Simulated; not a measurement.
**Molecular dynamics of antifluorite-type Na2S, size series (48 atoms)**

How do the atoms of antifluorite-type Na2S, size series (48 atoms) move, and what local order do they keep?

Program: an electronic-structure code. Level of theory: Kohn-Sham DFT, r2SCAN, PAW (set soft_2), plane waves. Results are calculated unless marked as measured.

### 1. The starting structure

The cell holds 48 atoms: 16 S and 32 Na. Cell: a = 13.080 Å, b = 13.080 Å, c = 6.540 Å, α = 90.0°, β = 90.0°, γ = 90.0°. It derives from Na2S (fluorite-type), repeated 2×2×1. Antifluorite-type Na2S (a = 6.54 Å), 2 x 2 x 1 conventional cells; every coordinate displaced by a Gaussian of 0.03 Å.

### 2. Dynamics started at 300 K

A Nosé–Hoover thermostat steers the temperature while disturbing the dynamics little. The time step is 2.0 fs.

input.yaml

```yaml
crystal:
  lattice:
    - [13.08, 0.0, 0.0]
    - [0.0, 13.08, 0.0]
    - [0.0, 0.0, 6.54]
  atoms:
    - { symbol: S, position: [0.00351, 0.00317, 0.99567] }
    - { symbol: Na, position: [0.12425, 0.12701, 0.24821] }
    - { symbol: Na, position: [0.37367, 0.3742, 0.74715] }
    - { symbol: S, position: [0.00116, 0.25339, 0.50018] }
    [... 38 atom lines left out ...]
    - { symbol: S, position: [0.75387, 0.49738, 0.49726] }
    - { symbol: Na, position: [0.87507, 0.6258, 0.75732] }
    - { symbol: Na, position: [0.62762, 0.87395, 0.25232] }
    - { symbol: S, position: [0.74764, 0.74989, 0.99201] }
    - { symbol: Na, position: [0.87326, 0.87594, 0.2546] }
    - { symbol: Na, position: [0.62793, 0.62788, 0.74483] }
kpoints:
  mp_grid: { grid: [1, 1, 1] }
hamiltonian:
  xc: r2scan
scf:
  occupations: { method: fixed }
output:
  forces: true
md:
  timestep: 2.0
  n_steps: 56
  ensemble: nvt_nose_hoover
  temperature: 300
  initial_velocities: maxwell_boltzmann
  seed: 6011
```

The run is started by

```console
> dft run input.yaml --threads 4 --pin off --max-ram 8192MiB --backend cpu --events-out ev --progress --plain --runs-dir out
```

It took 11 min on 4 threads of Arm Neoverse V2, shared host; peak memory 2.6 GiB.

The program notes that it switched symmetry off.

The trajectory, sampled:

```csv
time (fs),T (K),potential (meV/atom),conserved (meV/atom)
0.0,300,0.0,0.00
8.0,272,3.6,0.01
14.0,231,8.8,0.02
22.0,168,16.9,0.03
30.0,117,23.5,0.04
38.0,94,26.7,0.04
44.0,96,26.6,0.03
52.0,119,24.1,0.03
60.0,153,20.6,0.02
68.0,182,17.7,0.02
74.0,196,16.7,0.02
82.0,202,17.0,0.02
90.0,195,18.7,0.02
98.0,184,20.9,0.03
104.0,177,22.2,0.03
112.0,173,23.3,0.03
```

Mean square displacement from the first frame to the last: S 0.026 Å², Na 0.040 Å².

Table of mean square displacement by time lag:

```csv
time lag (fs),Na (Å²),S (Å²)
2.0,6.8e-5,6.2e-5
4.0,2.7e-4,2.5e-4
6.0,6.0e-4,5.5e-4
8.0,0.00106,9.7e-4
10.0,0.00164,0.00149
12.0,0.00234,0.00213
14.0,0.00314,0.00286
16.0,0.00405,0.00368
20.0,0.00614,0.00557
22.0,0.00731,0.00663
24.0,0.00856,0.00775
26.0,0.00986,0.00892
28.0,0.0112,0.0101
30.0,0.0126,0.0114
32.0,0.0141,0.0127
34.0,0.0156,0.0140
38.0,0.0186,0.0166
40.0,0.0201,0.0179
42.0,0.0216,0.0192
44.0,0.0232,0.0205
46.0,0.0247,0.0217
48.0,0.0261,0.0229
50.0,0.0276,0.0241
52.0,0.0290,0.0252
56.0,0.0316,0.0273
```

Over the second half of 112 fs the temperature averages 182 K with swings of 17 K r.m.s. The conserved energy stays within 0.04 meV/atom. From first frame to last Na has the largest mean square displacement, 0.040 Å² at the end; the farthest move is 0.36 Å. The mean temperature of 182 K lies well off the 300 K of the input, so the thermostat hasn't yet brought the run to equilibrium. The run spans 0.11 ps, too short for its means to be equilibrium values.

### 3. Distances and neighbours late in the run

The g(r) is a mean over the second half; what follows it is taken at the last frame.

Density 1.85 g/cm³, 23.31 Å³ an atom.

Mean of 16 frames. g(r), total and by pair (bins of 0.1 Å):

```csv
r (Å),total,Na-Na,Na-S,S-S
2.45,0.00,0.00,0.00,0.00
2.55,0.02,0.00,0.05,0.00
2.65,1.01,0.00,2.27,0.00
2.75,4.51,0.00,10.10,0.00
2.85,3.84,0.00,8.65,0.00
2.95,2.18,0.10,4.80,0.00
3.05,0.99,0.70,1.52,0.00
3.15,1.43,2.91,0.30,0.00
3.25,2.65,5.92,0.04,0.00
3.35,1.97,4.44,0.00,0.00
3.45,0.57,1.28,0.00,0.00
3.55,0.11,0.24,0.00,0.00
3.65,0.00,0.00,0.00,0.00
3.75,0.00,0.00,0.00,0.00
3.85,0.00,0.00,0.00,0.00
3.95,0.00,0.00,0.00,0.00
4.05,0.00,0.01,0.00,0.00
4.15,0.01,0.03,0.00,0.00
4.25,0.10,0.23,0.00,0.00
4.35,0.39,0.83,0.00,0.18
4.45,1.33,2.19,0.00,3.19
4.55,2.91,3.96,0.00,10.30
4.65,2.88,3.76,0.00,10.90
4.75,1.91,3.06,0.00,4.95
4.85,0.67,1.09,0.00,1.65
4.95,0.17,0.36,0.00,0.09
5.05,0.09,0.09,0.11,0.00
5.15,0.43,0.04,0.92,0.00
5.25,1.11,0.02,2.48,0.00
5.35,2.83,0.16,6.21,0.00
5.45,3.72,0.78,7.58,0.00
5.55,2.23,1.37,3.65,0.00
5.65,1.54,2.04,1.41,0.00
5.75,0.74,1.34,0.33,0.00
5.85,0.40,0.89,0.01,0.00
5.95,0.14,0.29,0.02,0.00
6.05,0.02,0.05,0.00,0.00
6.15,0.00,0.00,0.00,0.00
6.25,0.01,0.02,0.00,0.00
6.35,0.17,0.28,0.00,0.45
6.45,0.46,0.67,0.00,1.49
6.55,1.44,2.13,0.00,4.46
6.65,0.40,0.61,0.01,1.11
6.75,0.16,0.20,0.08,0.31
```

Bonds by pair of elements; cutoffs follow the first minimum of g(r), held within bounds set by covalent radii, and pairs that aren't listed don't count as bonded:

```csv
pair A-B,cutoff (Å),bonds,mean length (Å),spread (Å),shortest (Å),B about A,A about B
Na-S,3.52,128,2.84,0.123,2.6,4,8
```

How many atoms have how many bonded neighbours:

```csv
element,mean,4,8
Na,4,32,0
S,8,0,16
```

Bond angles, per cent of each kind in bins of 5°:

```csv
angle (°),Na-S-Na,S-Na-S
60–65,1.1,0.0
65–70,17.0,0.0
70–75,21.9,0.0
75–80,2.9,0.0
80–85,0.0,0.0
85–90,0.0,0.0
90–95,0.0,0.0
95–100,0.0,1.0
100–105,3.8,10.4
105–110,22.1,43.2
110–115,13.6,38.5
115–120,3.1,6.2
120–125,0.2,0.5
125–130,0.0,0.0
130–135,0.0,0.0
135–140,0.0,0.0
140–145,0.0,0.0
145–150,0.0,0.0
150–155,0.0,0.0
155–160,0.0,0.0
160–165,0.0,0.0
165–170,0.0,0.0
170–175,5.1,0.0
175–180,9.2,0.0
```

Bond angles (no mean is given where the spread exceeds 20°):

```csv
angle,count,mean (°),spread (°)
Na-S-Na,448,-,-
S-Na-S,192,109,3.6
```

First main peaks of g(r), for some of the pairs, lie near 3.27 Å (Na-Na), 2.80 Å (Na-S) and 4.62 Å (S-S). With the cutoffs above, all Na atoms have 4 and all S atoms have 8 bonded neighbours.

### 4. Single point at the last frame

The last frame is solved again with fuller output, to read the electronic structure of a thermally displaced geometry.

input.yaml

```yaml
crystal:
  lattice:
    - [13.08, 0.0, 0.0]
    - [0.0, 13.08, 0.0]
    - [0.0, 0.0, 6.54]
  atoms:
    - { symbol: S, position: [0.00165, 0.9976, 0.00507] }
    - { symbol: Na, position: [0.11734, 0.1242, 0.26845] }
    - { symbol: Na, position: [0.37099, 0.3826, 0.74999] }
    - { symbol: S, position: [0.00141, 0.25479, 0.49326] }
    [... 38 atom lines left out ...]
    - { symbol: S, position: [0.7403, 0.49577, 0.52484] }
    - { symbol: Na, position: [0.89298, 0.63188, 0.75547] }
    - { symbol: Na, position: [0.62647, 0.88334, 0.24603] }
    - { symbol: S, position: [0.76002, 0.76224, 0.01607] }
    - { symbol: Na, position: [0.88839, 0.87231, 0.29962] }
    - { symbol: Na, position: [0.6285, 0.62061, 0.77429] }
kpoints:
  mp_grid: { grid: [1, 1, 2] }
hamiltonian:
  xc: r2scan
scf:
  occupations: { method: fixed }
output:
  forces: true
  stress: true
  populations: true
  dos:
    method: { smearing: { sigma: 0.08 } }
    de: 0.1
    projected: { site_lists: { Na: [Na], S: [S] } }
  eigenvalues: true
  write_density: true
  write_potential: true
  volumetric_format: npy
  elf: true
```

It took 41 s on 4 threads; peak memory 4.2 GiB; 2.6 min of CPU time.

The run gave:

- free energy: -62188.4402 eV
- free energy per atom: -1295.5925 eV/atom
- SCF cycles: 7
- pressure: 0.1231 GPa
- r.m.s. force component: 0.2497 eV/Å
- longest force: 0.8396 eV/Å
- Fermi energy: 1.836 eV
- gap (highest filled to lowest empty level): 2.911 eV
- spilling of the projection: 0.003834

Length of the force by element:

```csv
element,coordination,atoms,mean length of the force (eV/Å),spread,least,most
Na,all,32,0.364,0.147,0.155,0.840
S,all,16,0.468,0.184,0.142,0.762
```

Löwdin charges by element (they lack the spilled electrons, 0.031 e an atom on average):

```csv
element,coordination,atoms,mean charge (e),spread,least,most
Na,all,32,0.654,0.0011,0.652,0.658
S,all,16,-1.22,0.0051,-1.23,-1.20
```

Density of states as counts of states in windows of 1 eV (from the Fermi level), total and the larger projections:

```csv
from (eV),to (eV),total,S p,Na s
-10,-2,0.0,0.0,0.0
-2,-1,33.7,26.8,6.1
-1,0,61.3,58.4,1.6
0,1,1.1,1.1,0.0
1,2,0.0,0.0,0.0
2,3,1.0,0.0,0.7
3,4,0.6,0.0,0.1
4,5,10.4,1.1,3.4
```

The curve was stored every 0.10 eV, coarse against its broadening of 0.08 eV, so these counts are rough.

With fixed occupations the program's Fermi level is the highest filled level; weight inside the gap is the broadening of levels at its edges.

Between -26 and -10 eV lie 224 more states.

The stored curve holds about 320 of the 384 electrons; the rest, give or take the few that broadening carries across the Fermi level, lie in deeper levels below its range.

The levels nearest the highest filled one (over half full), pooled over k-points and spins:

```csv
level less the highest filled one (eV),occupation
-0.108,2
-0.0758,2
-0.065,2
-0.0558,2
-0.0376,2
0,2
2.91,0
4.03,0
4.05,0
4.19,0
4.34,0
4.38,0
```

Mean Löwdin charges: Na +0.65, S -1.22 e (they miss 0.38 % of the electrons, so they add up to more than the cell's charge). The largest share in the top eV of filled states is S p (97 % of the projected weight), and in the lowest eV of empty states Na s (71 % of the projected weight).

### 5. Summary of results

```json
{
  "mean temperature, second half": "182.1 K",
  "temperature swing, second half": "17.18 K",
  "slope of the conserved energy against time, by least squares": "0.1019 meV/atom/ps",
  "free energy per atom": "-1295.5925 eV/atom",
  "density": "1.853 g/cm³",
  "pressure": "0.1231 GPa",
  "r.m.s. force component": "0.2497 eV/Å",
  "gap (highest filled to lowest empty level)": "2.911 eV",
  "wall time of the 2 DFT runs": "11 min"
}
```

Over the second half of 112 fs the temperature averages 182 K with swings of 17 K r.m.s. The conserved energy stays within 0.04 meV/atom. The mean temperature of 182 K lies well off the 300 K of the input, so the thermostat hasn't yet brought the run to equilibrium. The run spans 0.11 ps, too short for its means to be equilibrium values. With the cutoffs above, all Na atoms have 4 and all S atoms have 8 bonded neighbours. Between filled and empty levels lie 2.91 eV on the run's k-points; the mesh holds the band edges only if they fold onto it, so the gap at this level can be narrower or closed, while semilocal functionals tend to narrow gaps against experiment.

**Limits.** The dynamics ran on a 1×1×1 mesh and the single point on 1×1×2, so their forces and energies differ by that too. The pressure of a single frame lacks the kinetic term, about 0.11 GPa here.

[Logs are printed without paths, hosts, clocks, repeated set-up lines and the standing remarks that a program may print on its own settings, such as how far it seeks lower states.]

[Hosts, paths, dates, database ids (printed as entryN), source tags and the programs' standing remarks are cut or masked in the printed files.]
